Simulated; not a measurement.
# The potential step between two gates: 1T-ZrS2 bilayer, AA

Two oppositely charged gates put a neutral stack in a displacement field D. The voltage between them is D/ε₀ times an electrical distance, shorter than the real one because the stack screens.

How it was computed: unnamed code, plane waves with PAW datasets (the program's set soft_1), PBE-D3(BJ); isolated slab, charged sheets 5 Å from the outer atoms behind model barriers, atoms held. Voltages count from the uncharged case.

```
  run  D/ε₀ (V/nm)  step in an electron's potential, upper less lower gate (eV)
run 1       −1.810                                                       −1.652
run 2        0.000                                                        0.000
run 3        0.905                                                        0.826
run 4        1.810                                                        1.652
run 5        2.714                                                        2.477
run 6        3.619                                                            ?
```

**Question.** What value belongs in the row marked “?”, and how far can the other rows tell?

A least-squares line through the 5 rows shown has slope 0.9127 and intercept 0.0000; no row lies more than 0.001 eV off it. The size of the slope, 0.913 nm, is the electrical distance; the sheets are 1.867 nm apart, and screening reaches beyond the outer atoms. At 3.619 it gives 0.9127 × 3.619 + 0.0000 = 3.303 eV, beyond the rows fitted. Rounding and scatter of the rows alone allow about ±0.001 eV there.

The run itself gives 3.301 eV: a miss of −0.002 eV, or 0.1 % of the value. Screening stays linear to within 1 % over this range.

Caveats: The gates are model sheets, not atoms.

Measured cost of this study's runs, whether or not they are used above (PBE-D3(BJ), ZrS2, 6 atoms, cutoff 420 eV), all on 4 threads of Arm Neoverse V2, shared host:

| run | k-mesh | runs | wall time |
| --- | --- | --- | --- |
| cell relaxation | 12×12×1 | 1 | 38 s |
| SCF, bands and DOS | 24×24×1 | 3 | 49 to 51 s each |
| SCF and bands | 24×24×1 | 3 | 49 to 52 s each |

[Logs are printed without paths, hosts, clocks, repeated set-up lines and the standing remarks that a program may print on its own settings, such as how far it seeks lower states.]
